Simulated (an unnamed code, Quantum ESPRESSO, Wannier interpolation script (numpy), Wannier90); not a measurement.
# Berry curvature and Hall response of 2H MoBr2 monolayer, part 2 of 2

How large a transverse current does the Berry curvature of 2H MoBr2 monolayer drive, and how does it follow the filling?

Quantum ESPRESSO and Wannier90; PBE with U = 1 eV on Mo, plane waves, spinors with spin–orbit coupling; Wannier interpolation.

So far. Step 4 (Self-consistent run): The run ends ferromagnetic, in the typed pattern.

## Step 11: Sums over the zone

The Berry curvature peaks sharply where spin–orbit coupling splits states near the Fermi energy, so the sum is repeated on finer meshes, and a temperature smooths the occupation step.

A script takes Wannier90's subspace and gauge as they are, with no iterations of its own, and reads the exact spin matrices. Pairs of states closer than 0.02 eV are damped in the spin and orbital sums (the key broadening serves the optics alone). Meshes are rounded to multiples of the Wannier mesh, and the results are averaged over the point group, which imposes its zeros and equalities. The cell holds 16.6 Å along the normal, vacuum included. Logs give S/cm of that cell; tables and results give the sheet's conductance, and components with a current or field along the normal have no meaning. The axis is that of the majority spin, which the programs print as a positive magnetization.

Contents of berry.in:

```
seed = w
model = wannier90
reduce_mesh = true
fermi_energy = 1.43416
temperature = 100
threads = 4
electrons = 20
moments = 0.000 0.000 1.567  -0.000 -0.000 0.038  0.000 0.000 0.038
meshes = 55 55 1  115 115 1  170 170 1
outer_window = -16.17 20.23
frozen_window = -16.17 3.39
broadening = 0.05
plane = -0.5 -0.5 -0.0  1 0 0  0 1 0
plane_points = 61
node_window = 0.2
node_mesh = 14
```

The run is started by

```
python berry.py berry.in
```

Wall time 6.7 s (4 threads of Arm Neoverse V2, shared host); peak memory 0.19 GiB.

The model follows the run's bands within 1.5 eV of the Fermi energy to 18 meV r.m.s. and 91 meV at worst, inside the 50 and 400 meV that were set as limits.

On the meshes from coarse to fine the Hall conductance at 100 K reads -0.608, -0.604 and -0.605 e²/h. The last step changes it by under 1 %, so at the Fermi energy the sum has settled for this model.

On the meshes from coarse to fine the spin Hall component z:xy at 100 K reads 0.274, 0.272 and 0.273 (hbar/e) e²/h. The last step changes it by under 1 %, so at the Fermi energy the sum has settled for this model.

T = 100 K, mesh [170, 170, 1]. The anomalous Hall conductivity, xy by shift of the Fermi energy, zero at the neutral filling:

```
shift of the Fermi energy (eV)  anomalous Hall conductivity, xy (e²/h)
                         -1.50                                       0
                         -1.35                                       0
                         -1.20                                       0
                         -1.05                                  -0.014
                         -0.95                                  -0.029
                         -0.80                                  -0.041
                         -0.65                                   -1.19
                         -0.50                                   -1.08
                         -0.35                                  -0.472
                         -0.20                                  -0.181
                         -0.05                                  -0.322
                          0.00                                  -0.604
                          0.05                                  -0.752
                          0.20                                  -0.594
                          0.35                                   -0.33
                          0.50                                   -0.29
                          0.65                                   -0.35
                          0.80                                   -1.07
                          0.95                                   -1.95
                          1.05                                   0.305
                          1.20                                   0.603
                          1.35                                   0.097
                          1.50                                   0.042
```

T = 100 K, mesh [170, 170, 1]. The anomalous Nernst conductivity, xy by shift of the Fermi energy, zero at the neutral filling:

shift of the Fermi energy (eV), anomalous Nernst conductivity, xy (nA/K) and a bar from the least value:
```
    -1.50       0.00 ##############
    -1.35       0.00 ##############
    -1.20       0.00 ##############
    -1.05      -0.03 #############
    -0.95       0.06 ##############
    -0.80      -0.01 #############
    -0.65       2.14 ##############################
    -0.50      -0.54 #########
    -0.35      -0.74 ########
    -0.20      -0.02 #############
    -0.05       0.61 ##################
     0.00       0.40 #################
     0.05       0.20 ###############
     0.20      -0.30 ###########
     0.35      -0.07 #############
     0.50       0.02 ##############
     0.65       0.19 ###############
     0.80      -0.11 #############
     0.95      -1.68 #
     1.05      -1.76 
     1.20       0.97 #####################
     1.35       0.04 ##############
     1.50      -0.06 #############
```

Bands and moments of 0 K. The anomalous Nernst conductivity, xy by T:

```
T (K)  anomalous Nernst conductivity, xy (nA/K)
   50                                     0.204
  100                                     0.401
  150                                     0.601
  200                                     0.784
  300                                      1.06
  400                                      1.20
  500                                      1.24
```

T = 100 K, mesh [170, 170, 1]. Spin Hall conductivity, z:xy against shift of the Fermi energy, zero at the neutral filling:

shift of the Fermi energy (eV), spin Hall conductivity, z:xy ((hbar/e) e²/h) and a bar from the least value:
```
    -1.50       0.01 #####
    -1.40       0.01 #####
    -1.30       0.01 #####
    -1.20       0.01 #####
    -1.10       0.00 #####
    -1.00      -0.03 ####
    -0.90      -0.06 ####
    -0.80      -0.05 ####
    -0.65       0.49 ###############
    -0.55       0.51 ###############
    -0.45       0.42 #############
    -0.35       0.09 #######
    -0.25      -0.08 ###
    -0.15      -0.07 ####
    -0.05       0.10 #######
     0.00       0.27 ##########
     0.05       0.34 ############
     0.15       0.36 ############
     0.25       0.22 #########
     0.35       0.15 ########
     0.45       0.13 #######
     0.55       0.13 #######
     0.65       0.13 ########
     0.80       0.57 ################
     0.90       1.29 ##############################
     1.00       0.29 ###########
     1.10      -0.26 
     1.20      -0.10 ###
     1.30       0.04 ######
     1.40       0.03 #####
     1.50       0.01 #####
```

The orbital current is built from atom-centred L of all projected shells; its size, and at times its sign, hang on that choice and on the model.

T = 100 K, mesh [170, 170, 1]. Orbital Hall conductivity, z:xy against shift of the Fermi energy, zero at the neutral filling:

shift of the Fermi energy (eV), orbital Hall conductivity, z:xy ((hbar/e) e²/h) and a bar from the least value:
```
    -1.50       0.86 ##############
    -1.35       0.86 ##############
    -1.20       0.86 ##############
    -1.05       0.91 ##############
    -0.95       0.78 #############
    -0.80       0.59 #############
    -0.65       3.04 #####################
    -0.50      -3.23 
    -0.35      -0.74 ########
    -0.20       0.30 ############
    -0.05       0.84 ##############
     0.00       1.21 ###############
     0.05       1.46 ################
     0.20       1.80 #################
     0.35       1.83 #################
     0.50       1.89 #################
     0.65       2.15 ##################
     0.80       3.47 ######################
     0.95       5.71 ##############################
     1.05       3.74 #######################
     1.20       2.26 ##################
     1.35       1.86 #################
     1.50       1.80 #################
```

Sign(Ω) log10(1 + |Ω|/Å²), Ω along z of the filled states over k along [1.0, 0.0, 0.0] and k along [0.0, 1.0, 0.0].

Values, 12 rows by 16 columns, each cell a mean:
```
 0.12 -0.17 -0.36 -0.53 -0.59 -0.48 -0.31 -0.07  0.22  0.44  0.61  0.77  0.81  0.68  0.52  0.32
 0.38  0.15 -0.05 -0.27 -0.46 -0.47 -0.28 -0.05  0.16  0.38  0.61  0.86  1.13  1.09  0.80  0.56
 0.55  0.36  0.21  0.02 -0.27 -0.50 -0.39 -0.08  0.16  0.31  0.49  0.74  1.03  1.21  1.02  0.75
 0.60  0.49  0.43  0.34  0.12 -0.39 -0.67 -0.18  0.22  0.38  0.47  0.54  0.67  0.79  0.82  0.72
 0.45  0.38  0.41  0.45  0.35  0.87  0.61  0.69  0.91  0.44  0.46  0.42  0.39  0.45  0.53  0.52
 0.24  0.18  0.18  0.23  0.25  1.02  1.35  0.76  1.11  1.23  0.43  0.24  0.19  0.18  0.23  0.26
-0.14 -0.12 -0.09 -0.10 -0.14 -0.19  0.37  0.83  0.81  1.02  0.13 -0.31 -0.14 -0.10 -0.09 -0.12
-0.43 -0.40 -0.40 -0.37 -0.41 -0.55 -0.67  0.23  1.31  1.32  0.23 -0.70 -0.51 -0.41 -0.36 -0.41
-0.66 -0.73 -0.73 -0.64 -0.55 -0.48 -0.36 -0.10  0.27  0.41  0.32 -0.01 -0.28 -0.43 -0.51 -0.60
-0.70 -1.04 -1.32 -1.05 -0.70 -0.47 -0.27 -0.06  0.19  0.39  0.46  0.32  0.09 -0.13 -0.33 -0.54
-0.46 -0.71 -1.14 -1.20 -0.80 -0.49 -0.32 -0.06  0.15  0.31  0.45  0.45  0.30  0.14 -0.06 -0.31
-0.22 -0.40 -0.60 -0.77 -0.71 -0.48 -0.37 -0.09  0.20  0.36  0.50  0.59  0.54  0.41  0.26  0.02
```
Columns: k along [1.0, 0.0, 0.0] from -0.5 to 0.5; rows upwards: k along [0.0, 1.0, 0.0] from -0.5 to 0.5.

## Step 12: Spin Hall conductivity by postw90

postw90 gives one component by its own formula, as a check of size and sign.

Contents of w.win:

```
(the same file with)
berry = true
berry_task = shc
shc_method = qiao
berry_kmesh = 50 50 1
shc_alpha = 1
shc_beta = 2
shc_gamma = 3
kubo_adpt_smr = false
kubo_smr_fixed_en_width = 0.05
fermi_energy_min = 0.4342
fermi_energy_max = 2.4342
fermi_energy_step = 0.1
```

The run is started by

```
OMP_NUM_THREADS=1 mpirun -n 4 postw90.x w > shc.out
```

T = 0 K, mesh [50, 50, 1]. The spin Hall conductivity, z:xy by shift of the Fermi energy, zero at the Fermi energy typed for the model:

```
shift of the Fermi energy (eV)  spin Hall conductivity, z:xy ((hbar/e) e²/h)
                        -1.000                                        -0.038
                        -0.900                                        -0.051
                        -0.800                                        -0.047
                        -0.700                                         0.053
                        -0.600                                         0.558
                        -0.500                                         0.297
                        -0.400                                         0.242
                        -0.300                                         -0.06
                        -0.200                                        -0.081
                        -0.100                                        -0.031
                         0.000                                         0.291
                         0.100                                          0.37
                         0.200                                         0.254
                         0.300                                         0.178
                         0.400                                         0.132
                         0.500                                         0.131
                         0.600                                         0.142
                         0.700                                         0.318
                         0.800                                         0.626
                         0.900                                          1.35
                         1.000                                         0.066
```

The scan is centred on the Fermi energy typed for the model. At zero temperature and on this coarse mesh it is a rough check: at zero shift it gives 0.291 against 0.273 from the script's dense sum.

## Step 13: A check by hand

The log gives -141.5 S/cm for a cell 16.55 Å high. A sheet's conductance is that value times the height: -141.5 S/cm × 16.55×10⁻⁸ cm = -2.342×10⁻⁵ S. One quantum is e²/h = 3.874×10⁻⁵ S, so the sheet carries -0.605 e²/h, whatever the vacuum.

## Step 14: What came out

```json
{
 "state": "ferromagnetic",
 "anomalous Hall conductivity at 100 K, σ_xy": "-0.605 e²/h",
 "anomalous Nernst conductivity at 100 K, α_xy": "0.401 nA/K",
 "spin Hall conductivity z:xy (spin:current,field) at 100 K": "0.273 (hbar/e) e²/h",
 "Wannier functions": "28, miss along the path 18 meV r.m.s. near the Fermi energy"
}
```

In words: At 100 K the intrinsic Hall conductivity of the sheet is -0.605 e²/h. The spin Hall conductivity z:xy is 0.273 (hbar/e) e²/h. Within ±1.0 eV this spin Hall component is largest in size, about 1.3, with the Fermi energy shifted by 0.90 eV; away from zero shift the mesh wasn't checked. A shift of the Fermi energy by ±0.1 eV moves the largest component between -0.832 and -0.121 e²/h, so doping, disorder or another functional can change it much. The curvature on the map reaches about 36 Å². In the results only the spin Hall component with the spin along the moments is given; where spin–orbit splittings are small, it also hangs on the damping of close pairs (0.02 eV here). Only the intrinsic part is computed; wherever there are carriers, scattering adds side-jump and skew parts of either sign. The typed magnetic state was kept; it was not shown to be the lowest, and a real sample may order otherwise.

[Logs and program files are shortened in this print: banners, set-up blocks, solver, clock and traceback lines can be left out without a mark of their own.]

[Logs are printed without paths, hosts, clocks, repeated set-up lines and the standing remarks that a program may print on its own settings, such as how far it seeks lower states.]

[Hosts, paths, dates, database ids (printed as entryN), source tags and the programs' standing remarks are cut or masked in the printed files.]

[Where a cell is said to come from a database of computed structures, the database is the Materials Project.]

[Lattice constants of own cells that a recipe calls measured were typed without a cited source.]

[This study's Quantum ESPRESSO runs used version 7.5.]
